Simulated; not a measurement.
# Simulated STM of Ni(100)-(2x1)-Se, hollow site

What would an STM show on Ni(100)-(2x1)-Se, hollow site at several biases?

Method: plane-wave DFT, PBE-D3(BJ), built-in PAW, in the first sound run; inputs show where later runs differ.

## Step 1: The starting structure

The cell holds 9 atoms: 8 Ni and 1 Se. Cell: a = 4.978 Å, b = 2.489 Å, c = 24.039 Å, α = 90.0°, β = 90.0°, γ = 90.0°. Vacuum lies along c.

## Step 2: Relaxing the slab

The structure is relaxed first, because levels and dipoles at a surface follow the positions of the outer atoms.

Contents of input.yaml:

```yaml
crystal:
  lattice:
    - [4.9780317396, 0.0, 0.0]
    - [0.0, 2.4890158698, 0.0]
    - [0.0, 0.0, 24.0390179078]
  atoms:
    - { symbol: Ni, position: [0.25, 0.5, 0.3535918161], spin: 0.7 }
    - { symbol: Ni, position: [0.75, 0.5, 0.3535918161], spin: 0.7 }
    - { symbol: Ni, position: [0.0, 0.0, 0.4268061216], spin: 0.7 }
    - { symbol: Ni, position: [0.5, 0.0, 0.4268061216], spin: 0.7 }
    - { symbol: Ni, position: [0.25, 0.5, 0.500020427], spin: 0.7 }
    - { symbol: Ni, position: [0.75, 0.5, 0.500020427], spin: 0.7 }
    - { symbol: Ni, position: [0.0, 0.0, 0.5732347325], spin: 0.7 }
    - { symbol: Ni, position: [0.5, 0.0, 0.5732347325], spin: 0.7 }
    - { symbol: Se, position: [0.25, 0.5, 0.6464081839] }
magnetization:
  spin_polarized: true
kpoints:
  mp_grid: { grid: [6, 11, 1] }
hamiltonian:
  xc: pbe
  dispersion: d3bj
scf:
  occupations: { method: fermi_dirac, width: 0.1 }
  convergence: { dr2_threshold: 1.0e-08 }
efield:
  axis: 3
  dipole_correction: true
  ramp_position: 0.97
  ramp_width: 0.06
relax:
  f_tol: 0.015
  max_steps: 90
  constraints: [{ sites: [0, 1, 2, 3] }]
output:
  write_potential: true
  write_density: true
  volumetric_format: npy
```

Started as:

```console
dft run input.yaml --threads 4 --pin off --max-ram 6144MiB --backend cpu --events-out ev --progress --plain --runs-dir out
```

Numbers of over 12 decimals in the logs are rounded to 6 here.

Output:

```text
Engine: dft, aarch64-unknown-linux-gnu
Pseudopotentials: kind: paw
Pseudopotential: Ni, paw, valence charge 18, recommended cutoff 420 eV (normal), Ni.paw
Pseudopotential: Se, paw, valence charge 16, recommended cutoff 420 eV (normal), Se.paw
Functional definition: PBE
  parameter kappa = 0.804
  parameter beta = 0.066725
  exchange = pbe_x(kappa = kappa, mu = beta*pi^2/3)
  correlation = pbe_c(beta = beta)
Crystal: 9 atoms, lattice volume = 297.853 Å³
Basis set: ecut = 420 eV, 5829 PW (Γ), exchange–correlation on 72×36×324 points (8 copies of the dense FFT grid, shifted against one another)
Bands: 100, of which v1, the nominal top of the filled ones, is band 80 counted from 1 (79 counted from 0)
Symmetry: 4 space group operations
k-points: 24 of 66
Non-local potential: Ni, projectors of the file, l = 0: 3, l = 1: 2, l = 2: 3, l = 3: 1
Non-local potential: Se, projectors of the file, l = 0: 2, l = 1: 2, l = 2: 3, l = 3: 1
PAW form: soft (Blöchl's): semilocal exchange-correlation on the pseudo side does not see the compensation charge
PAW one-centre angular grid: Ni, 590 points (default); XC on 64 Gauss nodes
PAW one-centre angular grid: Se, 590 points (default); XC on 64 Gauss nodes
Initial density: superposition of atomic densities (neutral atoms: chi_scale 0, normalization atom)
Starting moments: Σ|m| = 5.6 μB on 8 of 9 sites
Initial wavefunctions: pseudopotential atomic-orbital guess
Functional: x = pbe(κ = 0.804, μ = 0.219515), c = pbe(β = 0.066725)
SCF iter   1: F=—  HF=-52179.545991 eV  |F-HF|=—  |Δ(HF+E_count)|=         —  Δρ=1.95e-2 (↑1.46e-2 ↓1.95e-2)  dr2=2.00e1  dr2_m=2.49e-1  M=5.526 μB ∫|m|=5.805 μB  β_m=1.00  ethr=3.10e-3  p=0.000 e·Å  D=6.81e-8 V/Å  ΔV_dip=-0.00 eV  dr2_dipole=3.08e0  V_vac-E_F(+/−)=6.89/6.89 eV  ⟨swp⟩=9.7  Hψ=23931  notcnv=0  defer=250
Mixer restart at iter 1: flushing history
efield: sawtooth ramp at fractional position 0.9700 (set: `efield.ramp_position`, or a place that a band, a saddle search or an elastic batch's reference lends), width 0.0600; the density the first Hamiltonian is built on has a dipole p = 0.000 e·Å; the dipole correction subtracts the counter field D = 6.81e-8 V/Å, which shifts the + side's vacuum level by -0.00 eV against the − side's; the planar-averaged density in the ramp window peaks in size at 2.3e-5 e/Å³
preconditioner: auto → LDOS  [metal: Δε(μ)=0.007 eV  Ē_g=7.534 eV  σ=0.100 eV  W_gap=0.02  n_scr=52 (ndim 8)  ℏωp=20.0 eV  f_vac=0.594  D(μ)=16.21/eV (n_scr^D=170)]
spin=Collinear: LDOS preconditioning applied to the charge; magnetization (m = ρ↑ − ρ↓) channel mixes plain (no charge-response kernel on spin).
SCF iter   2: F=—  HF=-52180.833318 eV  |F-HF|=—  |Δ(HF+E_count)|=    1.29e0  Δρ=1.57e-2 (↑1.57e-2 ↓1.40e-2)  dr2=6.47e0  dr2_m=8.04e-3  M=5.425 μB ∫|m|=5.939 μB  β_m=0.33  ethr=3.10e-3  p=0.019 e·Å  D=1.16e-2 V/Å  ΔV_dip=-0.28 eV  dr2_dipole=1.33e0  V_vac-E_F(+/−)=5.81/6.09 eV  ⟨swp⟩=2.6  Hψ=7928  notcnv=0  defer=349
density mixer auto → msr1: a metal under ldos (density of states about μ 3.38 of a free-electron gas's, 52 screened modes)
SCF iter   3: F=—  HF=-52184.710488 eV  |F-HF|=—  |Δ(HF+E_count)|=    3.88e0  Δρ=5.82e-3 (↑5.28e-3 ↓5.82e-3)  dr2=1.32e0  dr2_m=5.89e-3  M=5.446 μB ∫|m|=6.081 μB  β_m=0.40  ethr=3.10e-3  p=0.036 e·Å  D=2.19e-2 V/Å  ΔV_dip=-0.53 eV  dr2_dipole=3.69e-1  V_vac-E_F(+/−)=5.03/5.56 eV  ⟨swp⟩=2.8  Hψ=7043  notcnv=0  defer=335
SCF iter   4: F=—  HF=-52187.256511 eV  |F-HF|=—  |Δ(HF+E_count)|=    2.55e0  Δρ=5.22e-3 (↑2.01e-3 ↓5.22e-3)  dr2=8.92e-2  dr2_m=1.96e-2  M=5.357 μB ∫|m|=6.074 μB  β_m=0.70  ethr=8.28e-4  p=0.054 e·Å  D=3.30e-2 V/Å  ΔV_dip=-0.79 eV  dr2_dipole=1.41e-3  V_vac-E_F(+/−)=4.36/5.16 eV  ⟨swp⟩=3.2  Hψ=7254  notcnv=0  defer=325
SCF iter   5: F=—  HF=-52187.944060 eV  |F-HF|=—  |Δ(HF+E_count)|=         —  Δρ=8.61e-3 (↑3.08e-3 ↓8.61e-3)  dr2=1.36e-1  dr2_m=6.73e-2  M=5.006 μB ∫|m|=5.703 μB  β_m=0.70  ethr=5.57e-5  p=0.046 e·Å  D=2.82e-2 V/Å  ΔV_dip=-0.68 eV  dr2_dipole=3.91e-3  V_vac-E_F(+/−)=4.36/5.04 eV  ⟨swp⟩=2.2  Hψ=9084  notcnv=0  defer=325
SCF iter   6: F=—  HF=-52187.977974 eV  |F-HF|=—  |Δ(HF+E_count)|=   3.39e-2  Δρ=3.47e-3 (↑1.94e-3 ↓3.47e-3)  dr2=2.22e-2  dr2_m=1.36e-2  M=4.926 μB ∫|m|=5.599 μB  β_m=0.85  ethr=5.57e-5  p=0.044 e·Å  D=2.65e-2 V/Å  ΔV_dip=-0.64 eV  dr2_dipole=4.94e-7  V_vac-E_F(+/−)=4.35/4.98 eV  ⟨swp⟩=2.0  Hψ=7374  notcnv=0  defer=325
SCF iter   7: F=—  HF=-52187.996719 eV  |F-HF|=—  |Δ(HF+E_count)|=   1.87e-2  Δρ=3.83e-3 (↑2.18e-3 ↓3.83e-3)  dr2=5.97e-2  dr2_m=2.48e-3  M=4.892 μB ∫|m|=5.557 μB  β_m=0.64  ethr=1.39e-5  p=0.038 e·Å  D=2.32e-2 V/Å  ΔV_dip=-0.56 eV  dr2_dipole=4.01e-4  V_vac-E_F(+/−)=4.32/4.87 eV  ⟨swp⟩=2.8  Hψ=9656  notcnv=0  defer=331
SCF iter   8: F=—  HF=-52187.979386 eV  |F-HF|=—  |Δ(HF+E_count)|=   1.73e-2  Δρ=7.48e-4 (↑7.48e-4 ↓7.01e-4)  dr2=3.55e-3  dr2_m=5.99e-5  M=4.873 μB ∫|m|=5.532 μB  β_m=0.54  ethr=1.39e-5  p=0.040 e·Å  D=2.43e-2 V/Å  ΔV_dip=-0.58 eV  dr2_dipole=2.41e-6  V_vac-E_F(+/−)=4.32/4.90 eV  ⟨swp⟩=2.3  Hψ=9238  notcnv=0  defer=335
SCF iter   9: F=—  HF=-52187.978845 eV  |F-HF|=—  |Δ(HF+E_count)|=   5.41e-4  Δρ=3.19e-4 (↑7.47e-5 ↓3.19e-4)  dr2=2.25e-4  dr2_m=6.61e-5  M=4.876 μB ∫|m|=5.536 μB  β_m=0.52  ethr=2.22e-6  p=0.040 e·Å  D=2.43e-2 V/Å  ΔV_dip=-0.58 eV  dr2_dipole=4.48e-7  V_vac-E_F(+/−)=4.31/4.90 eV  ⟨swp⟩=3.3  Hψ=9321  notcnv=0  defer=335
SCF iter  10: F=—  HF=-52187.978961 eV  |F-HF|=—  |Δ(HF+E_count)|=   1.17e-4  Δρ=1.55e-4 (↑6.36e-5 ↓1.55e-4)  dr2=5.50e-5  dr2_m=1.73e-5  M=4.879 μB ∫|m|=5.539 μB  β_m=0.72  ethr=1.40e-7  p=0.040 e·Å  D=2.42e-2 V/Å  ΔV_dip=-0.58 eV  dr2_dipole=9.33e-8  V_vac-E_F(+/−)=4.31/4.89 eV  ⟨swp⟩=2.1  Hψ=7094  notcnv=0  defer=335
SCF iter  11: F=—  HF=-52187.978994 eV  |F-HF|=—  |Δ(HF+E_count)|=   3.23e-5  Δρ=6.81e-5 (↑3.29e-5 ↓6.81e-5)  dr2=2.15e-5  dr2_m=1.34e-6  M=4.880 μB ∫|m|=5.541 μB  β_m=0.64  ethr=3.44e-8  p=0.040 e·Å  D=2.43e-2 V/Å  ΔV_dip=-0.58 eV  dr2_dipole=3.27e-7  V_vac-E_F(+/−)=4.31/4.90 eV  ⟨swp⟩=2.2  Hψ=7848  notcnv=0  defer=335
SCF iter  12: F=—  HF=-52187.978988 eV  |F-HF|=—  |Δ(HF+E_count)|=   5.40e-6  Δρ=2.94e-5 (↑2.94e-5 ↓2.72e-5)  dr2=3.98e-6  dr2_m=6.81e-7  M=4.880 μB ∫|m|=5.541 μB  β_m=0.60  ethr=1.34e-8  p=0.040 e·Å  D=2.43e-2 V/Å  ΔV_dip=-0.58 eV  dr2_dipole=6.01e-9  V_vac-E_F(+/−)=4.31/4.90 eV  ⟨swp⟩=2.4  Hψ=8006  notcnv=0  defer=335
[...]
SCF iter   3: F=—  HF=-52188.060366 eV  |F-HF|=—  |Δ(HF+E_count)|=   4.21e-7  Δρ=1.26e-4 (↑1.26e-4 ↓9.15e-5)  dr2=1.63e-4  dr2_m=9.24e-6  M=4.612 μB ∫|m|=5.231 μB  β_m=0.39  ethr=3.17e-7  p=0.044 e·Å  D=2.65e-2 V/Å  ΔV_dip=-0.64 eV  dr2_dipole=4.44e-5  V_vac-E_F(+/−)=4.26/4.90 eV  ⟨swp⟩=1.6  Hψ=5287  notcnv=0  defer=340
SCF iter   4: F=—  HF=-52188.060380 eV  |F-HF|=—  |Δ(HF+E_count)|=   1.34e-5  Δρ=6.92e-5 (↑6.92e-5 ↓6.42e-5)  dr2=1.17e-5  dr2_m=1.02e-5  M=4.613 μB ∫|m|=5.232 μB  β_m=0.46  ethr=1.02e-7  p=0.044 e·Å  D=2.65e-2 V/Å  ΔV_dip=-0.64 eV  dr2_dipole=3.26e-7  V_vac-E_F(+/−)=4.26/4.90 eV  ⟨swp⟩=1.6  Hψ=5321  notcnv=0  defer=340
SCF iter   5: F=—  HF=-52188.060397 eV  |F-HF|=—  |Δ(HF+E_count)|=   1.73e-5  Δρ=3.84e-5 (↑3.32e-5 ↓3.84e-5)  dr2=2.21e-6  dr2_m=3.31e-6  M=4.613 μB ∫|m|=5.233 μB  β_m=0.73  ethr=7.30e-9  p=0.044 e·Å  D=2.65e-2 V/Å  ΔV_dip=-0.64 eV  dr2_dipole=1.71e-7  V_vac-E_F(+/−)=4.26/4.90 eV  ⟨swp⟩=2.1  Hψ=8699  notcnv=0  defer=340
SCF iter   6: F=—  HF=-52188.060405 eV  |F-HF|=—  |Δ(HF+E_count)|=   7.92e-6  Δρ=3.25e-5 (↑3.25e-5 ↓2.38e-5)  dr2=8.93e-6  dr2_m=1.04e-6  M=4.615 μB ∫|m|=5.234 μB  β_m=0.61  ethr=1.38e-9  p=0.044 e·Å  D=2.65e-2 V/Å  ΔV_dip=-0.64 eV  dr2_dipole=9.48e-7  V_vac-E_F(+/−)=4.26/4.90 eV  ⟨swp⟩=2.8  Hψ=9490  notcnv=0  defer=340
SCF iter   7: F=—  HF=-52188.060404 eV  |F-HF|=—  |Δ(HF+E_count)|=   1.04e-6  Δρ=1.84e-5 (↑1.84e-5 ↓1.46e-5)  dr2=1.25e-6  dr2_m=2.44e-7  M=4.615 μB ∫|m|=5.235 μB  β_m=0.53  ethr=1.38e-9  p=0.044 e·Å  D=2.65e-2 V/Å  ΔV_dip=-0.64 eV  dr2_dipole=5.97e-9  V_vac-E_F(+/−)=4.26/4.90 eV  ⟨swp⟩=2.8  Hψ=9178  notcnv=0  defer=340
SCF iter   8: F=—  HF=-52188.060404 eV  |F-HF|=—  |Δ(HF+E_count)|=   4.34e-7  Δρ=6.56e-6 (↑4.90e-6 ↓6.56e-6)  dr2=5.55e-8  dr2_m=7.24e-8  M=4.615 μB ∫|m|=5.235 μB  β_m=0.66  ethr=7.80e-10  p=0.044 e·Å  D=2.65e-2 V/Å  ΔV_dip=-0.64 eV  dr2_dipole=3.54e-9  V_vac-E_F(+/−)=4.26/4.90 eV  ⟨swp⟩=3.0  Hψ=9429  notcnv=0  defer=340
SCF iter   9: F=—  HF=-52188.060404 eV  |F-HF|=—  |Δ(HF+E_count)|=   2.53e-7  Δρ=2.68e-6 (↑2.68e-6 ↓1.77e-6)  dr2=5.13e-8  dr2_m=3.78e-9  M=4.616 μB ∫|m|=5.236 μB  β_m=0.59  ethr=3.47e-11  p=0.044 e·Å  D=2.65e-2 V/Å  ΔV_dip=-0.64 eV  dr2_dipole=1.17e-8  V_vac-E_F(+/−)=4.26/4.90 eV  ⟨swp⟩=2.5  Hψ=9337  notcnv=0  defer=340
SCF iter  10: F=—  HF=-52188.060404 eV  |F-HF|=—  |Δ(HF+E_count)|=   2.00e-8  Δρ=1.12e-6 (↑9.13e-7 ↓1.12e-6)  dr2=1.20e-8  dr2_m=1.36e-9  M=4.616 μB ∫|m|=5.236 μB  β_m=0.53  ethr=3.21e-11  p=0.044 e·Å  D=2.65e-2 V/Å  ΔV_dip=-0.64 eV  dr2_dipole=1.76e-9  V_vac-E_F(+/−)=4.26/4.90 eV  ⟨swp⟩=2.0  Hψ=6895  notcnv=0  defer=340
SCF iter  11: F=—  HF=-52188.060404 eV  |F-HF|=—  |Δ(HF+E_count)|=   8.94e-9  Δρ=3.30e-7 (↑2.57e-7 ↓3.30e-7)  dr2=8.60e-10  dr2_m=1.38e-10  M=4.616 μB ∫|m|=5.236 μB  β_m=0.59  ethr=7.50e-12  p=0.044 e·Å  D=2.65e-2 V/Å  ΔV_dip=-0.64 eV  dr2_dipole=1.82e-11  V_vac-E_F(+/−)=4.26/4.90 eV  ⟨swp⟩=2.0  Hψ=6514  notcnv=0  defer=340
SCF iter  12: F=-52188.060404 eV  HF=-52188.060404 eV  |F-HF|=7.58e-9  |Δ(HF+E_count)|=   3.00e-9  Δρ=1.06e-6 (↑2.99e-7 ↓1.06e-6)  dr2=7.43e-9  dr2_m=4.76e-10  M=4.615 μB ∫|m|=5.236 μB  ethr=1.00e-12  p=0.044 e·Å  D=2.65e-2 V/Å  ΔV_dip=-0.64 eV  dr2_dipole=8.73e-10  V_vac-E_F(+/−)=4.26/4.90 eV  ⟨swp⟩=6.1  Hψ=27737  notcnv=0
SCF 4 converged in 12 iterations: F = -52188.060404 eV  dr2 = 7.43e-9
relax step   4: F+E_penalty+E_count = -52188.06040385 eV  Δ(F+E_penalty+E_count) = -4.304e-4 eV  max|allowed force component| = 4.598e-3 eV/Å  Δτ_max = 0.0130 Å  (12 SCF iters, accepted)
NSCF: frozen V_eff on 24 k-points
the band table was solved once a step of the walk had ended and its energy, with any forces and stress, was formed, with the checks that follow a solve (25659 applications of the Hamiltonian). They found nothing against the state; the energy, forces and stress were not computed again (output.eigenvalues in the input reference)
WARN: The output density's exchange-correlation potential varies sharply where the density is thin. Do not read a vacuum level from v_tot or v_xc, or from such a field of the output density. On a cell that repeats whose density bears no net charge and no dipole along the vacuum's axis use v_es (v_loc + v_h of the components); under efield.dipole_correction with no amplitude use v_es + v_field, which holds any externa [...]
SCF converged after 12 iterations
Magnetization: 4.6155 μB (82.3077 up, 77.6923 down)
Absolute magnetization: 5.2392 μB (∫|ρ↑−ρ↓|, with the PAW one-centre terms)
Spin contamination: 0.0762 ħ² per cell (⟨S²⟩ above its minimum at these occupations)
Per-site moments (μB) at R_I (Å): [(0.763098, 1.026719), (0.754725, 1.026719), (0.676768, 1.013222), (0.676768, 1.013222), (0.702118, 1.013222), (0.558571, 1.011562), (0.358979, 0.989034), (0.358979, 0.989034), (0.020509, 0.989034)]
Free energy (F): -52188.060404 eV
Harris-Foulkes:  -52188.060404 eV  (|F-HF|=7.58e-9)
Internal energy: -52187.607970 eV  (E = F + TS)
E sigma→0 (E₀):  -52187.834187 eV
Entropy (-TS):   -0.452433 eV (-50.270 meV/atom)
Fermi energy:    3.203046 eV
Dipole field:    D = 0.026529 V/Å  (p = 0.043667 e·Å, saw-weighted, corrected)
Work function:   Φ+ = 4.2595 eV   Φ− = 4.8973 eV
Levels:          The Fermi level and band energies are counted from a zero that moves with the ramp; work functions are not
--- Per-component energies (eV) ---
  E_band       = -4893.084431
  E_kinetic    = 2377.535944
  E_local      = -371593.636970  (includes V_loc(G=0)·N_el)
  E_nonlocal   = 4505.682632
  E_hartree    = 182394.931705
  E_xc         = -779.148975
  E_vxc        = -968.193993  (∫ρ·V_xc dr)
  E_paw        = -14962.016966  (= ΣΔE_a)
  E_vpaw       = -4006.356775  (= ΣTr[D̂ρ^β])
  E_aug_tail   = 0.003695  (compensation charges beyond the density's cutoff)
  E_efield     = 0.000579  (sawtooth field / dipole correction)
  E_vefield    = 2.026333  (∫n·V_field dr)
  E_ewald      = 145872.188790
  E_disp       = -3.148405  (pairwise vdW)
  E_smearing   = -0.452433  (= −TS)
  E_closure    = -0.000000  (closes the sum)
  Σ components = -52188.060404   (vs F -52188.060404, Δ=0.00e0)
--- Forces (eV/Å), atoms counted from 1 ---
  atom   1  Ni     0.00000000     0.00000000     0.38433177
  atom   2  Ni     0.00000000     0.00000000     0.40853877
  atom   3  Ni    -0.01758447     0.00000000    -0.39703362
  atom   4  Ni     0.01758447     0.00000000    -0.39703362
  atom   5  Ni     0.00000000     0.00000000     0.00065156
  atom   6  Ni     0.00000000     0.00000000    -0.00459814
  atom   7  Ni     0.00136406     0.00000000     0.00374492
  atom   8  Ni    -0.00136406     0.00000000     0.00374492
  atom   9  Se     0.00000000     0.00000000    -0.00236736
  max |Σ_I F_I| component: 2.08e-5 eV/Å
--- Band table (eV; the first three rows and the last of 48) ---
  k-point 0 ↑: bands = [... 76 lower, 2.4863, 2.4914, 2.5775, 2.5903, 2.6347, 2.6937, 2.6970, 3.3630, ... 16 higher]
  k-point 1 ↑: bands = [... 76 lower, 2.4190, 2.4922, 2.5124, 2.6036, 2.6842, 2.8638, 2.8663, 3.8226, ... 16 higher]
  k-point 2 ↑: bands = [... 76 lower, 2.4135, 2.5221, 2.5811, 2.6149, 2.6923, 2.9934, 3.3743, 4.4197, ... 16 higher]
  k-point 23 ↓: bands = [... 76 lower, 3.3233, 3.4194, 3.4454, 3.6442, 3.9172, 4.7442, 4.8803, 5.9459, ... 16 higher]
--- Relaxed structure (4 steps of the walk, 4 accepted, 0 SCFs on fresh bases) ---
  F+E_penalty+E_count = -52188.06040385 eV   max|allowed force component| = 4.598e-3 eV/Å
  atoms:
    - { symbol: Ni, position: [0.250000, 0.500000, 0.353592] }
    - { symbol: Ni, position: [0.75, 0.500000, 0.353592] }
    - { symbol: Ni, position: [0.0, 0.0, 0.426806] }
    - { symbol: Ni, position: [0.500000, 0.0, 0.426806] }
    - { symbol: Ni, position: [0.250000, 0.500000, 0.498082] }
    - { symbol: Ni, position: [0.75, 0.500000, 0.499321] }
    - { symbol: Ni, position: [-0.00675887, 0.0, 0.571357] }
    - { symbol: Ni, position: [0.506759, 0.0, 0.571357] }
    - { symbol: Se, position: [0.250000, 0.500000, 0.637997] }
```

Elapsed: 4.9 min, on 4 threads of Arm Neoverse V1, shared host; peak memory 1.6 GiB.

Relaxation path:

```tsv
step	energy less that of the first step (eV)	largest force component (eV/Å)
1	0.0000	0.7520
2	-0.0508	0.4754
3	-0.0810	0.0598
4	-0.0814	0.0046
```

The run keeps the 4 symmetry operations that it works with, so distortions that break them were not tested.

The atoms that moved most (Å):

```tsv
atom	dx	dy	dz	length
Se9	0.000	0.000	-0.202	0.202
Ni7	-0.034	0.000	-0.045	0.056
Ni8	0.034	0.000	-0.045	0.056
Ni5	0.000	0.000	-0.047	0.047
Ni6	0.000	0.000	-0.017	0.017
```

Numbers from this step:

```yaml
energy_at_zero_smearing: -52187.8342 eV
total_moment: 4.615 μB
work_function_upper_face: 4.260 eV
work_function_lower_face: 4.897 eV
dipole_along_the_normal: 0.04367 e·Å
step_between_the_vacuum_levels: -0.6378 eV
```

Site moment by atom:

```tsv
atom	site moment (μB)
Ni1	0.763
Ni2	0.755
Ni3	0.677
Ni4	0.677
Ni5	0.702
Ni6	0.559
Ni7	0.359
Ni8	0.359
Se9	0.021
```

The relaxation took 4 steps and lowered the energy by 0.081 eV; the largest force on the free atoms ends at 0.0046 eV/Å.

The work function of the upper face is 4.26 eV.

(Continued in part 2 of 3.)

[Logs are printed without paths, hosts, clocks, repeated set-up lines and the standing remarks that a program may print on its own settings, such as how far it seeks lower states.]

[Hosts, paths, dates, database ids (printed as entryN), source tags and the programs' standing remarks are cut or masked in the printed files.]
